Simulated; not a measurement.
# The 1T-SiS2 bilayer (AA) between two gates, part 3 of 3

Aim: screening and gap of the neutral 1T-SiS2 bilayer (AA) between oppositely charged gates.

Plane-wave DFT, PBE-D3(BJ), built-in PAW.

So far, gap along the path (eV): step 3 (gated layer, displacement field 0) 1.36; step 4 (displacement field 0.543 V/nm) 1.33; step 5 (displacement field 1.09 V/nm) 1.28; step 6 (displacement field 2.17 V/nm) 1.16; step 7 (displacement field 4.34 V/nm) 0.915.

## (9) Varying the input

This step: plane-wave DFT, PBE-D3(BJ), built-in PAW.

A run with a changed input: it repeats the earlier run at 0.543 V/nm with scf.mixing.algorithm to broyden, scf.mixing.beta to 0.05, scf.mixing.ndim to 2, scf.occupations.method from fermi_dirac to tetrahedron and scf.occupations.width from 0.05 removed.

File input.yaml:

```yaml
crystal:
  lattice:
    - [3.2701054127, 0.0, 0.0]
    - [-1.6350527064, 2.8319943605, 0.0]
    - [0.0, 0.0, 45.0174330601]
  atoms:
    - { symbol: S, position: [0.6666666667, 0.3333333333, 0.4065091845] }
    - { symbol: Si, position: [0.0, 0.0, 0.4359510184] }
    - { symbol: S, position: [0.3333333333, 0.6666666667, 0.4653449365] }
    - { symbol: S, position: [0.6666666667, 0.3333333333, 0.5346550635] }
    - { symbol: Si, position: [0.0, 0.0, 0.5640489816] }
    - { symbol: S, position: [0.3333333333, 0.6666666667, 0.5934908155] }
  periodic: [true, true, false]
  symmetry: { detect: true }
kpoints:
  mp_grid: { grid: [24, 24, 1] }
  band_path:
    path: [[0, 0, 0], [0.5, 0, 0], [0.33333333, 0.33333333, 0], [0, 0, 0]]
    npoints: 16
hamiltonian:
  xc: pbe
  dispersion: d3bj
scf:
  occupations: { method: tetrahedron }
  convergence: { dr2_threshold: 1.0e-10 }
  mixing: { algorithm: broyden, beta: 0.05, ndim: 2 }
output:
  forces: true
  eigenvalues: true
  write_potential: true
  write_density: true
  volumetric_format: npy
external_charges:
  - { charge: 0, barrier: 10, axis: 3, height: 31.217, sigma: 0.25 }
  - { charge: -0.002778, axis: 3, height: 32.717, sigma: 0.5 }
  - { charge: 0, barrier: 10, axis: 3, height: 13.8, sigma: 0.25 }
  - { charge: 0.002778, axis: 3, height: 12.3, sigma: 0.5 }
```

Command:

```sh
$ dft run input.yaml --threads 2 --pin off --max-ram 3072MiB --backend cpu --events-out ev --progress --plain --runs-dir out
```

Numbers of over 12 decimals in the logs are rounded to 6 here.

Log:

```text
Warning: output.forces, output.stress, relax.cell or npt_langevin: where a Kohn–Sham band that disperses or a degenerate level is filled in part under the method tetrahedron, the forces or the stress that this run publishes need not agree with its energy (scf.occupations.method in the input reference, under Limitations); prefer a smearing scheme for the forces or the stress
[...]
Crystal: 6 atoms, lattice volume = 416.903 Å³
Basis set: ecut = 420 eV, 8323 PW (Γ), exchange–correlation on 48×48×640 points (8 copies of the dense FFT grid, shifted against one another)
Bands: 22, of which v1, the nominal top of the filled ones, is band 16 counted from 1 (15 counted from 0)
Symmetry: 6 space group operations
k-points: 61 of 576 (time reversal used)
[...]
SCF iter   1: F=—  HF=-4885.450867 eV  |F-HF|=—  |Δ(HF+E_count)|=         —  Δρ=2.24e-2  dr2=2.00e0  ethr=3.10e-3  ⟨swp⟩=17.4  Hψ=15895  notcnv=0
[...]
SCF iter  54: F=-4884.916593 eV  HF=-4884.916593 eV  |F-HF|=2.73e-11  |Δ(HF+E_count)|=  2.18e-11  Δρ=1.48e-7  dr2=7.93e-11  ethr=1.00e-12  ⟨swp⟩=16.3  Hψ=13573  notcnv=0
SCF 1 converged in 54 iterations: F = -4884.916593 eV  dr2 = 7.93e-11
[...]
SCF converged after 54 iterations
Stability not checked: this state was not tested for a lower state beside it, because cold or Methfessel-Paxton smearing, or corrected tetrahedra, fill the levels in a way that the test cannot read (fill_not_monotonic; see scf.lower_state_search)
Free energy (F): -4884.916593 eV
[...]
Internal energy: -4884.916593 eV  (E = F + TS)
E sigma→0 (E₀):  -4884.916593 eV
Fermi energy:    -6.360567 eV
[...]
--- Forces (eV/Å), atoms and charges each counted from 1 ---
  atom   1  S      0.00000000    -0.00000000    -0.00618929
  atom   2  Si    -0.00000000     0.00000000     0.01569822
  atom   3  S     -0.00000000     0.00000000    -0.00949360
  atom   4  S      0.00000000    -0.00000000    -0.00573331
  atom   5  Si     0.00000000    -0.00000000     0.01536485
  atom   6  S     -0.00000000     0.00000000    -0.00962363
  external charge   1     0.00000000     0.00000000     0.00018536
  external charge   2     0.00000000     0.00000000    -0.00007540
  external charge   3     0.00000000     0.00000000    -0.00021016
  external charge   4     0.00000000     0.00000000     0.00007539
  max |Σ_I F_I| component, the external charges' with the atoms': 1.57e-6 eV/Å
--- Band table (eV; the first three rows and the last of 61) ---
  k-point 0: bands = [... 12 lower, -6.7877, -6.7877, -6.7271, -6.7271, -2.4397, -2.1438, -1.7954, -1.7271, ... 2 higher]
  k-point 1: bands = [... 12 lower, -6.7639, -6.6961, -6.6197, -6.5532, -2.3136, -2.0748, -1.6493, -1.5819, ... 2 higher]
  k-point 2: bands = [... 12 lower, -6.9953, -6.8863, -6.4882, -6.4177, -2.1505, -2.0715, -1.4106, -1.2840, ... 2 higher]
  k-point 60: bands = [... 12 lower, -7.7700, -7.7681, -7.3298, -7.3156, -3.5814, -3.0041, -0.3021, -0.2880, ... 2 higher]
```

It took 3 min on 2 threads of Arm Neoverse N1, shared host; peak memory 0.82 GiB; 6 min of CPU time.

This step gave:

```
gap on the k-mesh                                                                   : 1.331 eV
gap along the path                                                                  : 1.331 eV
smallest direct gap along the path                                                  : 1.949 eV
gap, the smaller of path and mesh                                                   : 1.331 eV
potential beyond the upper barrier and gate, less the barrier, from the Fermi level : 6.664 eV
```

The electronic bands at the labelled points (eV, zero at the Fermi level):

```tsv
point	band 13	band 14	band 15	band 16	band 17	band 18	band 19	band 20
Γ	-0.43	-0.43	-0.37	-0.37	3.92	4.22	4.57	4.63
halfway	-1.29	-0.60	-0.28	-0.18	2.73	2.92	5.43	5.72
M	-1.27	-1.14	-0.74	-0.62	1.33	1.40	4.90	5.01
halfway	-1.56	-1.26	-1.09	-0.84	2.65	2.77	5.66	6.00
K	-1.41	-1.41	-0.97	-0.95	2.78	3.36	6.06	6.07
halfway	-1.55	-1.44	-0.80	-0.35	3.64	3.71	5.56	5.63
Γ	-0.43	-0.43	-0.37	-0.37	3.92	4.22	4.57	4.63
```

```tsv
quantity	this run	earlier run	difference
gap along the path (eV)	1.331	1.331	2.2e-16
smallest direct gap along the path (eV)	1.949	1.949	1.0e-6
potential beyond the upper barrier and gate, less the barrier, from the Fermi level (eV)	6.664	5.976	0.69
```

What moves beyond 0.01 in its unit (for the dipole 0.5 % and 5e-5 e·Å): potential beyond the upper barrier and gate, less the barrier, from the Fermi level (+0.689 eV).

## (10) Outcome

- gap with uncharged gates: 1.36 eV
- electrostatic distance between the gates: 11.2 Å
- geometric distance between the gates: 20.4 Å
- gap at 4.34 V/nm: 0.915 eV

**Reading.** The gap goes from 1.36 to 0.92 eV at 4.3 V/nm. The layers screen the field: the voltage is that of a vacuum gap 9.2 Å narrower than the real distance. The gates are charged sheets behind model barriers, not atoms. Gaps are the smaller of those on the path and on the mesh; band edges between these points would make them smaller still.

[Logs are printed without paths, hosts, clocks, repeated set-up lines and the standing remarks that a program may print on its own settings, such as how far it seeks lower states.]

[Hosts, paths, dates, database ids (printed as entryN), source tags and the programs' standing remarks are cut or masked in the printed files.]

[Maps of the electrostatic potential energy from the program leave out the sawtooth potential of an applied field or a dipole correction, so their vacuum need not be flat; planar profiles and work functions include it.]
